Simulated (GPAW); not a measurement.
**K2LiAlF6 (Fm-3m): the Al K absorption edge**

What does one-electron theory with a core hole give for the Al K edge of K2LiAlF6 (Fm-3m)?

Main program and level: GPAW 26.7.0; X-ray absorption from dipole matrix elements to empty bands, plane-wave PAW LDA.

## Step 1: The starting structure

Symmetry: Fm-3m, No. 225, cubic system. The conventional cell has a = 7.842 Å, b = 7.842 Å, c = 7.842 Å, α = 90.00°, β = 90.00°, γ = 90.00°. Nearest to K lie 12 F at 2.78 Å. Nearest to Al lie 6 F at 1.81 Å. F has 1 Al at 1.81 Å and 1 Li at 2.11 Å and 4 K at 2.78 Å nearest. Nearest to Li lie 6 F at 2.11 Å. Farther neighbours and most contacts between anions are not listed.

Structure file:

```
K Al F Li
1.0
     0.00000    3.92100    3.92100
     3.92100    0.00000    3.92100
     3.92100    3.92100    0.00000
K Al F Li
2 1 6 1
Direct
  0.75000 0.75000 0.75000
  0.25000 0.25000 0.25000
  0.00000 0.00000 0.00000
  0.76890 0.76890 0.23110
  0.23110 0.23110 0.76890
  0.76890 0.23110 0.76890
  0.23110 0.76890 0.76890
  0.23110 0.76890 0.23110
  0.76890 0.23110 0.23110
  0.50000 0.50000 0.50000
```

## Step 2: The field without a hole

A plain self-consistent run shows whether there is a gap, which decides the set-up of the core-hole run.

scf.py

```python
import numpy as np
from ase import Atoms
from ase.parallel import parprint, paropen
from gpaw import GPAW, PW, FermiDirac, Mixer, MixerDif, setup_paths
from gpaw.test import gen
setup_paths.insert(0, '.')
gen('Al', name='nch1s', xcname='LDA', corehole=(1, 0, 0), write_xml=True)
from gpaw.mpi import world
world.barrier()

atoms = Atoms('K2AlF6Li',
    cell=[[0, 3.921, 3.921],
     [3.921, 0, 3.921],
     [3.921, 3.921, 0]],
    scaled_positions=[[0.75, 0.75, 0.75],
     [0.25, 0.25, 0.25],
     [0, 0, 0],
     [0.7689, 0.7689, 0.2311],
     [0.2311, 0.2311, 0.7689],
     [0.7689, 0.2311, 0.7689],
     [0.2311, 0.7689, 0.7689],
     [0.2311, 0.7689, 0.2311],
     [0.7689, 0.2311, 0.2311],
     [0.5, 0.5, 0.5]],
    pbc=True)
atoms.calc = calc = GPAW(legacy_gpaw=True, mode=PW(500), xc='LDA', setups={2: 'nch1s'},
    kpts={'size': (6, 6, 6), 'gamma': True}, occupations=FermiDirac(0.05),
    charge=0, mixer=Mixer(0.1, 5, 50), maxiter=150,
    convergence={'density': 0.0001}, txt='scf.txt')
energy = atoms.get_potential_energy() + calc.get_reference_energy()
ef = calc.get_fermi_level()
out = dict(energy=energy, fermi=ef, forces=atoms.get_forces().tolist())
parprint(f'all-electron energy {energy:.4f} eV, Fermi level {ef:.4f} eV')
ev = np.array([[calc.get_eigenvalues(k, s) for k in range(len(calc.get_ibz_k_points()))] for s in range(calc.get_number_of_spins())])
out['homo'], out['lumo'], out['counts'] = ev[ev < ef].max(), ev[ev > ef].min(), sorted(set((ev < ef).sum((0, 2)).tolist()))
out['filled'] = (ev[:, 0] < ef).sum(1).tolist()
import json
with paropen('out.json', 'w') as f:
    json.dump(out, f)
```

On the command line:

```sh
$ OMP_NUM_THREADS=1 mpirun -n 4 gpaw python scf.py
```

Numbers of over 12 decimals in the logs are rounded to 6 here.

What it wrote:

```text
Input parameters:
  convergence: {density: 0.0001}
  kpts: {gamma: True,
         size: (6, 6, 6)}
  maxiter: 150
  mixer: {backend: pulay,
          beta: 0.1,
          method: separate,
          nmaxold: 5,
          weight: 50}
  mode: {ecut: 500.0,
         name: pw}
  occupations: {fixmagmom: False,
                name: fermi-dirac,
                width: 0.05}
  setups: {2: nch1s}

Initialize ...

[... PAW data sets ...]

Reference energy: -55653.122834  # eV

Spin-paired calculation

[... convergence settings ...]
Symmetries present (total): 48
  [... symmetry matrices ...]

216 k-points: 6 x 6 x 6 Monkhorst-Pack grid + [1/12,1/12,1/12]
16 k-points in the irreducible part of the Brillouin zone
       k-points in crystal coordinates                weights
   0:     0.00000000    0.00000000    0.00000000          1/216
   1:     0.16666667    0.16666667    0.00000000          6/216
   2:     0.16666667    0.16666667    0.16666667          8/216
   3:     0.33333333    0.16666667    0.16666667         12/216
   4:     0.33333333    0.33333333   -0.33333333         12/216
   5:     0.33333333    0.33333333    0.00000000          6/216
   6:     0.33333333    0.33333333    0.16666667         24/216
   7:     0.33333333    0.33333333    0.33333333          8/216
   8:     0.50000000    0.33333333   -0.33333333         24/216
   9:     0.50000000    0.33333333   -0.16666667         12/216
          ...
  15:     0.50000000    0.50000000    0.50000000          4/216

Wave functions: Plane wave expansion
  Cutoff energy: 500.000 eV
  Number of coefficients (min, max): 3026, 3119
  Pulay-stress correction: 0.000000 eV/Ang^3 (de/decut=0.000000)
  Using FFTW library
  Wavefunction extrapolation:
    Improved wavefunction reuse through dual PAW basis

Occupation numbers: Fermi-Dirac:
  width: 0.0500  # eV

Eigensolver
   Davidson(niter=2)

Densities:
  Coarse grid: 30*30*30 grid
  Fine grid: 60*60*60 grid
  Total Charge: 0.000000

Density mixing:
  Method: separate
  Backend: pulay
  Linear mixing parameter: 0.1
  old densities: 5
  Width of damping distribution: 1.1
  Damping of long wavelength oscillations: 50

[... Hamiltonian set-up ...]
Number of atoms: 10
Number of atomic orbitals: 42
Number of bands in calculation: 42
Number of valence electrons: 64
Bands to converge: occupied

... initialized

Initializing position-dependent things.

Density initialized from atomic densities
Creating initial wave functions:
  42 bands from LCAO basis set

                         K
                   F
                     F
              F    Li    F

                  F
                   F
             K

       Al

Atomic positions and initial magnetic moments

Positions:
   0 K      5.881500    5.881500    5.881500    ( 0.0000,  0.0000,  0.0000)
   1 K      1.960500    1.960500    1.960500    ( 0.0000,  0.0000,  0.0000)
   2 Al     0.000000    0.000000    0.000000    ( 0.0000,  0.0000,  0.0000)
   3 F      3.921000    3.921000    6.029714    ( 0.0000,  0.0000,  0.0000)
   4 F      3.921000    3.921000    1.812286    ( 0.0000,  0.0000,  0.0000)
   5 F      3.921000    6.029714    3.921000    ( 0.0000,  0.0000,  0.0000)
   6 F      6.029714    3.921000    3.921000    ( 0.0000,  0.0000,  0.0000)
   7 F      3.921000    1.812286    3.921000    ( 0.0000,  0.0000,  0.0000)
   8 F      1.812286    3.921000    3.921000    ( 0.0000,  0.0000,  0.0000)
   9 Li     3.921000    3.921000    3.921000    ( 0.0000,  0.0000,  0.0000)

Unit cell:
           periodic     x           y           z      points  spacing
  1. axis:    yes    0.000000    3.921000    3.921000    30     0.1509
  2. axis:    yes    3.921000    0.000000    3.921000    30     0.1509
  3. axis:    yes    3.921000    3.921000    0.000000    30     0.1509

  Lengths:   5.545131   5.545131   5.545131
  Angles:   60.000000  60.000000  60.000000

Effective grid spacing dv^(1/3) = 0.1647

iter:   1   -57.180412
iter:   2   -56.186947   -1.32  -1.22
iter:   3   -55.060443   -0.93  -1.30
iter:   4   -55.200817   -1.34  -1.50
iter:   5   -55.014578   -1.55  -1.78
iter:   6   -55.009588   -3.40  -2.55
iter:   7   -55.006742c  -3.89  -2.69
iter:   8   -55.008135c  -3.00  -2.83
iter:   9   -55.006210c  -3.15  -2.83
iter:  10   -55.005379c  -4.43  -3.06
iter:  11   -55.005371c  -5.19  -3.84
iter:  12   -55.005369c  -6.71  -4.41c
iter:  13   -55.005368c  -7.47c -4.54c

Converged after 13 iterations.

Dipole moment: (0.000000, 0.000000, 0.000000) |e|*Ang

Energy contributions relative to reference atoms: (reference = -55653.122834)

Kinetic:        +44.798620
Potential:      -41.901154
External:        +0.000000
XC:             -57.861768
Entropy (-ST):   -0.000000
Local:           -0.041065
SIC:             +0.000000
--------------------------
Free energy:    -55.005368
Extrapolated:   -55.005368

Showing only first 2 kpts
 Kpt  Band  Eigenvalues  Occupancy
  0    30      0.09472    2.00000
  0    31      0.09472    2.00000
  0    32      7.61329    0.00000
  0    33     10.33492    0.00000

  1    30     -0.03137    2.00000
  1    31      0.09228    2.00000
  1    32      8.07849    0.00000
  1    33     10.36311    0.00000

Fermi level: 2.76674

Gap: 7.519 eV
Transition (v -> c):
  (s=0, k=0, n=31, [0.00, 0.00, 0.00]) -> (s=0, k=0, n=32, [0.00, 0.00, 0.00])
No difference between direct/indirect transitions

Forces in eV/Ang:
  0 K     0.00000    0.00000    0.00000
  1 K    -0.00000   -0.00000    0.00000
  2 Al    0.00000    0.00000    0.00000
  3 F    -0.00000    0.00000   -0.23529
  4 F     0.00000    0.00000    0.23529
  5 F    -0.00000   -0.23529   -0.00000
  6 F    -0.23529    0.00000   -0.00000
  7 F    -0.00000    0.23529    0.00000
  8 F     0.23529   -0.00000   -0.00000
  9 Li    0.00000    0.00000    0.00000
Scalar-relativistic atomic LDA calculation for Al (Aluminium, Z=13)
Core hole in 1s state (1s occupation: 2.0)
450 radial gridpoints.
|------------------------------------------------|
|------------------------------------------------|
[... the atom generator's iteration count ...]

Energy contributions:
-------------------------
Kinetic:     +241.907748
XC:           -17.475820
Potential:   -466.184455
-------------------------
Total:       -241.752526

state      eigenvalue         ekin         rmax
-----------------------------------------------
1s^2.0 :   -55.275624    79.068605        0.079
2s^2.0 :    -3.950529    10.716381        0.498
2p^6.0 :    -2.562254     9.904148        0.428
3s^2.0 :    -0.287726     1.129441        2.062
3p^1.0 :    -0.102289     0.654006        2.636
-----------------------------------------------
(units: Bohr and Hartree)

Generating PAW setup
Kinetic energy of the core from tauc = 239.438228
Cutoffs:
rc(s)=2.050
rc(p)=2.050
rc(d)=2.050
rc(vbar)=1.845
rc(comp)=2.050
rc(nct)=2.050

Kinetic energy of the core states: 238.994859
Charge: 0.0
Core electrons: 10.0
Valence electrons: 3.0
Pseudo-core charge: 0.393537
Shape function alpha=2.380
Pseudo-electron charge 3.499916
state    eigenvalue         norm
--------------------------------
3s(2) :    -0.287726     1.053448
*s    :     0.712274
3p(1) :    -0.102289     0.999482
*p    :     0.897711
*d    :     0.000000
--------------------------------

Diagonalizing with gridspacing h=0.050

state   all-electron     PAW
-------------------------------
3s:      -0.287726    -0.287811
3p:      -0.102289    -0.102345
*d:                    0.027274
*f:                    0.064816
-------------------------------
all-electron energy -55708.1282 eV, Fermi level 2.7667 eV
```

Elapsed: 17 s, on 4 MPI ranks of Arm Neoverse V1, shared host; peak memory 0.24 GiB; 68 s of CPU time.

The mesh shows a gap of 7.52 eV, so the hole is first treated in a charged cell, without the excited electron.

## Step 3: Spectrum without a core hole, Al atom 3

This cheap baseline ignores the attraction of the hole: it shows the absorber's empty states as they are in the ground state. The data set with a hole of occupation 0 only carries the core orbital.

The absorber has 6 F at 1.81 Å (octahedral, site symmetry m-3m).

xas.py

```python
import numpy as np
from ase import Atoms
from ase.parallel import parprint, paropen
from gpaw import GPAW, PW, FermiDirac, Mixer, MixerDif, setup_paths
from gpaw.test import gen
setup_paths.insert(0, '.')
gen('Al', name='nch1s', xcname='LDA', corehole=(1, 0, 0), write_xml=True)
from gpaw.mpi import world
world.barrier()

atoms = Atoms('K2AlF6Li',
    cell=[[0, 3.921, 3.921],
     [3.921, 0, 3.921],
     [3.921, 3.921, 0]],
    scaled_positions=[[0.75, 0.75, 0.75],
     [0.25, 0.25, 0.25],
     [0, 0, 0],
     [0.7689, 0.7689, 0.2311],
     [0.2311, 0.2311, 0.7689],
     [0.7689, 0.2311, 0.7689],
     [0.2311, 0.7689, 0.7689],
     [0.2311, 0.7689, 0.2311],
     [0.7689, 0.2311, 0.2311],
     [0.5, 0.5, 0.5]],
    pbc=True)
atoms.calc = calc = GPAW(legacy_gpaw=True, mode=PW(500), xc='LDA', setups={2: 'nch1s'},
    kpts={'size': (6, 6, 6), 'gamma': True}, occupations=FermiDirac(0.02),
    charge=0, mixer=Mixer(0.1, 5, 50), maxiter=150,
    convergence={'density': 0.0001}, txt='scf.txt')
energy = atoms.get_potential_energy() + calc.get_reference_energy()
ef = calc.get_fermi_level()
out = dict(energy=energy, fermi=ef, forces=atoms.get_forces().tolist())
parprint(f'all-electron energy {energy:.4f} eV, Fermi level {ef:.4f} eV')
ev = np.array([[calc.get_eigenvalues(k, s) for k in range(len(calc.get_ibz_k_points()))] for s in range(calc.get_number_of_spins())])
out['homo'], out['lumo'], out['counts'] = ev[ev < ef].max(), ev[ev > ef].min(), sorted(set((ev < ef).sum((0, 2)).tolist()))
out['filled'] = (ev[:, 0] < ef).sum(1).tolist()

from ase.units import Ha
from gpaw.xas import dipole_matrix_elements
nb = int(calc.get_number_of_electrons() / 2) + 75
top, nb = nb, nb + 8 + nb // 12
nscf = calc.fixed_density(kpts={'size': (5, 5, 5), 'gamma': True}, nbands=nb,
    convergence={'bands': top, 'eigenstates': 1e-5}, maxiter=60, txt='nscf.txt')
cell = atoms.cell.array
ops = [cell.T @ U.T @ np.linalg.inv(cell.T) for U in nscf.wfs.kd.symmetry.op_scc]
filled = [32]  # bands filled in the ground state, by spin
E = np.arange(-25, 34, 0.1)
fwhm = np.interp(E, [4, 25], [0.9, 3.5])
Y, X, zero, highest = 0, 0, 1e9, 1e9
for spin in range(nscf.get_number_of_spins()):
    wfs = nscf.wfs
    A = dipole_matrix_elements(wfs.setups[2])
    eps = np.zeros((wfs.kd.nibzkpts, nb))
    d = np.zeros((3, A.shape[1], wfs.kd.nibzkpts, nb), complex)
    for kpt in wfs.kpt_u:
        if kpt.s == spin and 2 in kpt.P_ani:
            eps[kpt.k] = kpt.eps_n * Ha
            d[:, :, kpt.k] = (kpt.weight * wfs.nspins / 2) ** 0.5 * np.inner(A, kpt.P_ani[2])
    world.sum(eps)
    world.sum(d)
    T = np.einsum('amkn,bmkn->abkn', d, d.conj()).real
    T = sum(np.einsum('ai,ijkn,bj->abkn', R, T, R) for R in ops) / len(ops)
    empty = np.ones_like(eps, bool) & (np.arange(nb) >= filled[spin])
    zero, highest = min(zero, eps[empty].min()), min(highest, eps[:, top - 1].min())
    lines = [(eps, T, empty)] if spin == 0 else lines + [(eps, T, empty)]
for eps, T, empty in lines:
    f = np.einsum('aakn->akn', T).reshape(3, -1)
    x = eps.ravel() - zero
    w = np.interp(x, E, fwhm) / 2.35482
    g = np.exp(-0.5 * ((E[:, None] - x) / w) ** 2) / (w * (2 * np.pi) ** 0.5)
    Y = Y + (f * empty.ravel()) @ g.T
    X = X + (f * ~empty.ravel()) @ g.T
out.update(E=E.round(2).tolist(), xas=Y.tolist(), xes=X.tolist(), zero=zero, valid=highest - zero, nk=len(eps), nb=nb)
for i in range(0, len(E), 10):
    parprint(f'{E[i]:7.2f}', *(f'{v:10.3e}' for v in Y[:, i]))
import json
with paropen('out.json', 'w') as f:
    json.dump(out, f)
```

On the command line:

```sh
$ OMP_NUM_THREADS=1 mpirun -n 4 gpaw python xas.py
```

What it wrote:

```text
Input parameters:
  convergence: {density: 0.0001}
  kpts: {gamma: True,
         size: (6, 6, 6)}
  maxiter: 150
  mixer: {backend: pulay,
          beta: 0.1,
          method: separate,
          nmaxold: 5,
          weight: 50}
  mode: {ecut: 500.0,
         name: pw}
  occupations: {fixmagmom: False,
                name: fermi-dirac,
                width: 0.02}
  setups: {2: nch1s}

Initialize ...

[...]
*p    :     0.897711
*d    :     0.000000
--------------------------------

Diagonalizing with gridspacing h=0.050

state   all-electron     PAW
-------------------------------
3s:      -0.287726    -0.287811
3p:      -0.102289    -0.102345
*d:                    0.027274
*f:                    0.064816
-------------------------------
all-electron energy -55708.1282 eV, Fermi level 2.7667 eV
[...]
32.00  6.915e-06  6.915e-06  6.915e-06
  33.00  6.699e-06  6.699e-06  6.699e-06
[key lines of the parts left out:]
Converged after 13 iterations.
Dipole moment: (0.000000, 0.000000, 0.000000) |e|*Ang
Free energy:    -55.005368
Fermi level: 2.76674
```

The job ended after 44 s (4 MPI ranks; peak memory 0.26 GiB; 2.9 min of CPU time).

The Al K spectrum, Al atom 3, no core hole (energy from the lowest empty level; intensity scaled to a mean of 1 over the first 20 eV):

```csv
E (eV),intensity
-2.0,0.00
-1.4,0.00
-0.8,0.00
-0.2,0.00
0.4,0.00
1.0,0.01
1.6,0.02
2.2,0.09
2.8,0.37
3.4,0.47
4.0,0.32
4.6,0.22
5.2,0.21
5.8,0.20
6.4,0.34
7.0,0.69
7.6,0.90
8.2,1.38
8.8,2.76
9.4,4.14
10.0,4.12
10.6,3.02
11.2,1.97
11.8,1.21
12.4,0.66
13.0,0.38
13.6,0.36
14.2,0.51
14.8,0.79
15.4,1.12
16.0,1.33
16.6,1.33
17.2,1.15
17.8,0.95
18.4,0.78
19.0,0.67
19.6,0.62
20.2,0.64
20.8,0.74
21.4,0.88
22.0,1.01
22.6,1.05
23.2,1.00
23.8,0.86
24.4,0.71
25.0,0.58
25.6,0.50
26.2,0.46
26.8,0.46
27.4,0.47
28.0,0.50
28.6,0.53
29.2,0.56
29.8,0.59
```

Main maxima below 24 eV (height): 3.2 eV (0.48), 9.7 eV (4.34), 16.3 eV (1.36) and 22.6 eV (1.05). A K edge sees empty p states on the absorber.

The same matrix elements for filled bands give the Al K emission of Al atom 3 (ground-state approximation; energy from the lowest empty level, largest value 1):

```csv
E (eV),emission
-24.00,0.00
-23.25,0.00
-22.50,0.00
-21.75,0.00
-21.00,0.00
-20.25,0.00
-19.50,0.00
-18.75,0.00
-18.00,0.00
-17.25,0.00
-16.50,0.00
-15.75,0.00
-15.00,0.00
-14.25,0.00
-13.50,0.00
-12.75,0.00
-12.00,0.00
-11.25,0.19
-10.50,0.96
-9.75,0.34
-9.00,0.04
-8.25,0.06
-7.50,0.02
-6.75,0.00
-6.00,0.00
-5.25,0.00
-4.50,0.00
-3.75,0.00
-3.00,0.00
-2.25,0.00
-1.50,0.00
-0.75,0.00
0.00,0.00
0.75,0.00
1.50,0.00
2.25,0.00
3.00,0.00
```

Emission maxima: -10.4 eV (1.00).

## Step 4: Cell without a hole, the energy reference

The photon energy needs a difference of total energies, so the cell and mesh of the coming hole run are first run without a hole.

scf.py, as its differences from that of step 2:

```diff
@@ -26,3 +26,3 @@
 atoms.calc = calc = GPAW(legacy_gpaw=True, mode=PW(500), xc='LDA', setups={2: 'nch1s'},
-    kpts={'size': (6, 6, 6), 'gamma': True}, occupations=FermiDirac(0.05),
+    kpts={'size': (4, 4, 4), 'gamma': True}, occupations=FermiDirac(0.02),
     charge=0, mixer=Mixer(0.1, 5, 50), maxiter=150,
```

On the command line:

```sh
$ OMP_NUM_THREADS=1 mpirun -n 4 gpaw python scf.py
```

What it wrote:

```text
Input parameters:
  convergence: {density: 0.0001}
  kpts: {gamma: True,
         size: (4, 4, 4)}
  maxiter: 150
  mixer: {backend: pulay,
          beta: 0.1,
          method: separate,
          nmaxold: 5,
          weight: 50}
  mode: {ecut: 500.0,
         name: pw}
  occupations: {fixmagmom: False,
                name: fermi-dirac,
                width: 0.02}
  setups: {2: nch1s}

Initialize ...

[...]
--------------------------------
3s(2) :    -0.287726     1.053448
*s    :     0.712274
3p(1) :    -0.102289     0.999482
*p    :     0.897711
*d    :     0.000000
--------------------------------

Diagonalizing with gridspacing h=0.050

state   all-electron     PAW
-------------------------------
3s:      -0.287726    -0.287811
3p:      -0.102289    -0.102345
*d:                    0.027274
*f:                    0.064816
-------------------------------
all-electron energy -55708.1200 eV, Fermi level 2.7667 eV
[key lines of the parts left out:]
Converged after 15 iterations.
Dipole moment: (-0.000000, 0.000000, -0.000000) |e|*Ang
Free energy:    -54.997194
Fermi level: 2.76674
```

Wall time 12 s (4 MPI ranks); peak memory 0.23 GiB; 47 s of CPU time.

Reference energy: -55708.120 eV with the cores included.

(Continued in part 2 of 2.)

[Banner, clock and machine lines of the logs are left out without a mark of their own.]

[Logs are printed without paths, hosts, clocks, repeated set-up lines and the standing remarks that a program may print on its own settings, such as how far it seeks lower states.]

[Hosts, paths, dates, database ids (printed as entryN), source tags and the programs' standing remarks are cut or masked in the printed files.]

[Lists of maxima count a maximum above −3 eV only where it reaches 4 % of the highest in the window and stands out from its surroundings by 2 % of it (1.5 % where it reaches 55 %); shoulders and weaker maxima are passed over, and of the rest the first, up to two pre-edge ones and the few strongest are named.]
